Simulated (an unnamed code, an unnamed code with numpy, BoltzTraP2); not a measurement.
# Carriers in KLiCl2 (invented, CuAu-ordered zincblende type), part 4 of 4

Aim: where do the bands of KLiCl2 (invented, CuAu-ordered zincblende type) have their extrema, how heavy are electrons and holes, and what Seebeck coefficient follows?

unnamed code; DFT PBEsol, scalar-relativistic, plane waves, PAW.

So far, gap on the ground-state mesh (eV): step 2 (a first look on a coarse mesh) 4.89; step 3 (rough relaxation) 4.70; step 4 (relaxation) 4.70; step 5 (tight relaxation) 4.72; step 9 (effective masses) 4.72.

## 11. The same bands in BoltzTraP2 (continued)

Resolved: 1.6 or more steps of the interpolation mesh to the thermal or Fermi wavevector, and some 400 points in the thermal shell; interpolated between the rows of .condtens and .halltens to the stated doping; y agrees with x. Transport, by row, the first 40 of 48 rows:

```csv
T (K),"doping (cm^-3, + holes)",mu - E_VBM (eV),S x (uV/K),S z (uV/K),sigma/tau x (1/(Ω m s)),sigma/tau z (1/(Ω m s)),kappa_e/tau x (W/(m K s)),kappa_e/tau z (W/(m K s)),"R_H xyz, B along z (cm³/C)",resolved by the mesh
200,-1.00e21,5.3,-19.4,-14.9,3.68e19,3.66e19,1.90e14,1.83e14,-0.00649,yes
200,-3.00e20,5.001,-24.7,-25.5,1.44e19,1.48e19,5.99e13,6.21e13,-0.0195,no
200,-1.00e20,4.858,-51.8,-48,4.78e18,5.00e18,2.27e13,2.34e13,-0.0626,no
200,-3.00e19,4.779,-102,-99.6,1.48e18,1.55e18,6.54e12,6.93e12,-0.211,no
200,-1.00e19,4.74,-176.8,-174.4,4.96e17,5.33e17,2.00e12,2.10e12,-0.635,no
200,-1.00e18,4.691,-361.4,-359.7,5.02e16,5.41e16,1.88e11,1.98e11,-6.33,no
200,1.00e18,0.1218,838.5,762,2.07e15,6.14e15,6.70e9,1.37e10,5.33,yes
200,1.00e19,0.082,640.3,563.7,2.07e16,6.13e16,6.75e10,1.37e11,0.533,yes
200,3.00e19,0.063,545.7,469.2,6.23e16,1.83e17,2.03e11,4.10e11,0.177,yes
200,1.00e20,0.0419,442.3,366,2.08e17,6.04e17,6.75e11,1.36e12,0.0532,yes
200,3.00e20,0.022,348.4,272.8,6.29e17,1.75e18,2.02e12,4.04e12,0.0177,yes
200,1.00e21,-0.0022,247,174.8,2.14e18,5.19e18,6.70e12,1.28e13,0.0052,yes
400,-1.00e21,5.297,-25.3,-22.5,3.79e19,3.70e19,3.73e14,3.58e14,-0.00628,yes
400,-3.00e20,4.997,-50.2,-49.1,1.35e19,1.39e19,1.23e14,1.26e14,-0.0207,yes
400,-1.00e20,4.851,-95.8,-95.5,4.76e18,4.94e18,4.09e13,4.27e13,-0.0623,no
400,-3.00e19,4.763,-173.5,-172,1.46e18,1.53e18,1.16e13,1.22e13,-0.209,no
400,-1.00e19,4.711,-258.7,-256.6,4.92e17,5.19e17,3.74e12,3.94e12,-0.628,yes
400,-1.00e18,4.625,-452.4,-450.1,4.93e16,5.22e16,3.67e11,3.87e11,-6.29,yes
400,1.00e18,0.2809,892.3,834.5,1.92e15,3.30e15,8.61e9,1.10e10,3.31,yes
400,1.00e19,0.2015,694.1,636.2,1.92e16,3.29e16,8.74e10,1.11e11,0.33,yes
400,3.00e19,0.1636,599.5,541.5,5.74e16,9.86e16,2.63e11,3.33e11,0.11,yes
400,1.00e20,0.1218,495.7,437.9,1.91e17,3.27e17,8.77e11,1.11e12,0.0328,yes
400,3.00e20,0.0833,400.9,343.6,5.73e17,9.64e17,2.64e12,3.30e12,0.0108,yes
400,1.00e21,0.0394,296.9,241,1.90e18,3.04e18,8.83e12,1.08e13,0.00306,yes
600,-1.00e21,5.293,-36.3,-32,3.79e19,3.68e19,5.42e14,5.08e14,-0.00626,yes
600,-3.00e20,4.991,-73.9,-71.8,1.33e19,1.37e19,1.77e14,1.79e14,-0.0209,yes
600,-1.00e20,4.839,-133.2,-132.4,4.68e18,4.86e18,5.75e13,5.91e13,-0.0625,no
600,-3.00e19,4.738,-220.6,-219.3,1.44e18,1.50e18,1.65e13,1.72e13,-0.209,yes
600,-1.00e19,4.669,-309.9,-308.3,4.83e17,5.05e17,5.40e12,5.63e12,-0.627,yes
600,-1.00e18,4.545,-505.8,-504,4.84e16,5.08e16,5.34e11,5.58e11,-6.27,yes
600,1.00e18,0.4482,917.1,865,1.77e15,2.35e15,1.16e10,1.00e10,0.908,yes
600,1.00e19,0.3292,718.8,666.6,1.77e16,2.35e16,1.17e11,1.01e11,0.0898,yes
600,3.00e19,0.2723,624.1,572,5.30e16,7.05e16,3.52e11,3.02e11,0.0297,yes
600,1.00e20,0.2098,520.3,468.2,1.77e17,2.34e17,1.18e12,1.01e12,0.00871,yes
600,3.00e20,0.1523,425.5,373.5,5.29e17,6.95e17,3.54e12,3.01e12,0.0027,yes
600,1.00e21,0.0876,321.2,269.7,1.75e18,2.23e18,1.19e13,9.96e12,5.85e-4,yes
800,-1.00e21,5.287,-48.3,-41,3.76e19,3.61e19,7.03e14,6.31e14,-0.00627,yes
800,-3.00e20,4.982,-95.7,-92.5,1.31e19,1.34e19,2.24e14,2.22e14,-0.0209,yes
800,-1.00e20,4.821,-163.8,-162.1,4.60e18,4.76e18,7.28e13,7.36e13,-0.0627,yes
800,-3.00e19,4.705,-256.1,-254.3,1.41e18,1.47e18,2.12e13,2.16e13,-0.209,yes
```

Where its mesh resolves the carriers it lies within 1 µV/K of the own sums, in the mean over directions.

## 12. Transport again, with the gap or the interpolation changed

Another number of star functions tests whether the interpolation has settled.

This step: DFT PBEsol, scalar-relativistic, plane waves, PAW (unnamed code with numpy post-processing).

This step gave:

* electron density-of-states mass at 300 K: 0.543 m_e, all valleys; rough where light

Mean of the diagonal. Seebeck coefficient against n-type doping:

```csv
n-type doping (cm^-3),300 K (μV/K),600 K (μV/K),900 K (μV/K)
1.0e17,-611,-703,-757
1.0e18,-413,-505,-559
3.0e18,-320,-411,-465
1.0e19,-222,-309,-362
3.0e19,-142,-220,-270
1.0e20,-74.4,-133,-176
3.0e20,-37.5,-73.2,-105
1.0e21,-17.2,-34.5,-51.2
```

Mean of the diagonal. Seebeck coefficient against p-type doping:

```csv
p-type doping (cm^-3),300 K (μV/K),600 K (μV/K),900 K (μV/K)
1.0e17,1050,1098,1121
1.0e18,852,900,923
3.0e18,757,805,828
1.0e19,654,702,724
3.0e19,559,607,630
1.0e20,455,503,526
3.0e20,361,408,431
1.0e21,258,304,327
```

Settings: bands on 14×14×10 points, 591 star functions (2 a point), sums on 60×60×42; no shift of the gap.

For p-type 1e18 cm⁻³ at 900 K the Seebeck coefficient goes from 923 to 923 µV/K.

## 13. Summary of results

- gap: 4.719 eV, indirect
- valence-band maximum: Γ–M at 0.82
- conduction-band minimum: Γ
- electron masses (mₑ): 0.52, 0.543, 0.543
- hole masses (mₑ): 2.09, 24.8, 63.6
- hole valleys: 4
- Seebeck coefficient at 300 K, n-type 1e19 cm⁻³ (x, y, z): -222, -222, -223 µV/K
- Seebeck coefficient at 300 K, p-type 1e19 cm⁻³ (x, y, z): 676, 676, 609 µV/K

KLiCl2 (invented, CuAu-ordered zincblende type) has an indirect gap of 4.72 eV at this level, from Γ–M at 0.82 to Γ, with conductivity masses of 0.54 mₑ (from the curvature) for electrons and 5.6 mₑ for holes. The conduction valley is nearly isotropic. At 1e20 cm⁻³ and 300 K the power factor over τ is larger for holes, by a factor of 2.0; equal relaxation times are assumed, which favours heavy bands. BoltzTraP2 and the finer own interpolation differ by 0 µV/K in the median over 11 shared points, 0 at most. Between 1e17 and 1e18 cm⁻³ the Seebeck coefficient of holes falls by 198 µV/K, the (k/e) ln 10 = 198 µV/K a decade of a non-degenerate gas. At 300 K and 1e18 cm⁻³ the holes give a Lorenz number of 1.10e-8 V²/K², against 1.86e-8 for one parabolic band: bands that are flat along one direction or narrow against kT pull it down (1.49e-8 in two dimensions). Holes this heavy tend to trap themselves as small polarons, for which band transport fails. Holes in wide-gap halides tend to trap themselves and hop, and such crystals are hard to dope, so the p-type rows are formal. Semilocal functionals usually give gaps that are too small, and light masses that are too light along with them. The structure was built on a prototype and is not known to exist; its stability against other structures was not tested. A valley off the symmetry points is so flat that its masses mean little at room temperature.

Measured cost of this study's runs, whether or not they are used above (KLiCl2, 4 atoms), all on 2 threads of Arm Neoverse V2, shared host:

| program | run | level | k-mesh | cutoff | dense mesh | runs | wall time |
| --- | --- | --- | --- | --- | --- | --- | --- |
| unnamed code | SCF | PBEsol | 4×4×4 | 420 eV | – | 2 | 1.4 to 2.7 s each |
| unnamed code | cell relaxation | PBEsol | 4×4×4 | 420 eV | – | 1 | 9.6 s |
| unnamed code | cell relaxation | PBEsol | 6×6×4 | 420 eV | – | 2 | 8.3 to 20 s each |
| unnamed code | SCF, dense-mesh levels and bands, from a saved state | PBEsol | 6×6×4 | 420 eV | 14×14×10 | 1 | 22 s |
| unnamed code | SCF and states at listed k-points, from a saved state | PBEsol | 6×6×4 | 420 eV | – | 3 | 4.2 to 15 s each |
| BoltzTraP2 | BoltzTraP2 interpolation and integration | PBEsol | – | – | 14×14×10 | 1 | 4.1 s |
| unnamed code | relaxation of atoms and states at listed k-points | PBEsol | 4×4×4 | 420 eV | – | 6 | 3.6 to 9.2 s each |
| unnamed code | SCF | PBEsol, spin-orbit | 4×4×4 | 420 eV | – | 1 | 8.5 s |
| unnamed code | DFPT phonons | PBEsol | 6×6×4 | 420 eV | – | 1 | 68 s |

[Launcher and loader lines and one remark on files are left out of these logs.]

[Logs are printed without paths, hosts, clocks, repeated set-up lines and the standing remarks that a program may print on its own settings, such as how far it seeks lower states.]

[Hosts, paths, dates, database ids (printed as entryN), source tags and the programs' standing remarks are cut or masked in the printed files.]
